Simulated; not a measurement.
Entries from a set of simulations; values are calculated unless marked as measured.

Electron–phonon scattering in Al-Pt-Pt-Al stack of (111) layers. The cell holds 4 atoms: 2 Al and 2 Pt. Its edges and angles: a = 2.768 Å, b = 2.768 Å, c = 37.379 Å, α = 90.0°, β = 90.0°, γ = 120.0°. Vacuum lies along c. The calculation used DFT PBEsol, scalar-relativistic, plane waves, PAW; PAW set soft_1, with cutoff 420 eV, 6×6×1 k-mesh, Methfessel-Paxton occupations, smearing width 0.2 eV, 12×12×1 scattering mesh, electron occupations off, 2×2×1 q-mesh, PAW set soft 1 in one of its runs. The run is PBEsol, q 2×2×1, k 6×6×1, scattering 12×12×1. The coupling constant λ is 0.465, the log mean phonon energy ħω_log is 13.2 meV and the states at the Fermi level are 1.42 states/eV/spin/cell. The sheet resistance at 300 K is 84.9 Ω per square and the change between its two finest scattering meshes is λ 40 %, resistivity at 300 K 10 %. The time of that run is 82 s. It took 9 runs, 13 min in all on 4 threads of Arm Neoverse V1, shared host (the runs of this entry). On the last rung that gave a resistivity at the base settings (q 2×2×1, k 6×6×1, scattering 12×12×1), Al-Pt-Pt-Al stack of (111) layers has λ = 0.47 and a phonon-limited sheet resistance of 84.9 Ω per square at 300 K. Twice the integral of α²F/ω over this curve gives λ = 0.47, half of it from below 13.9 meV. In doubt: the program doubts the meshes or the phonons of the coupling sums (in some of the runs), which bears on λ, Tc and transport values. Values taken over the cell's volume include its vacuum. The program's warnings: eigensolver not converged, symmetry narrowed by fft grid and vibrations at or below zero. The resistivity is not converged: the component that moves most changes by 10 % between the two finest meshes at 300 K. No spin–orbit coupling, which matters for Pt. The structure is a hand-built model. A finer rung stopped at an imaginary mode of its scattering step, so the stability of the lattice, and with it these numbers, is not settled. In the run quoted no mode is imaginary at the wavevectors of the 2×2×1 mesh; another run of the session found or stopped at an imaginary mode. In the plain interpolation 0.11 % of the modes are imaginary. Only scattering by harmonic phonons counts; impurities, grain boundaries and thermal expansion are left out. The structure was built by hand as an ordered model, and its stability against other phases was not tested.

[Hosts, paths, dates, database ids (printed as entryN), source tags and the programs' standing remarks are cut or masked in the printed files.]
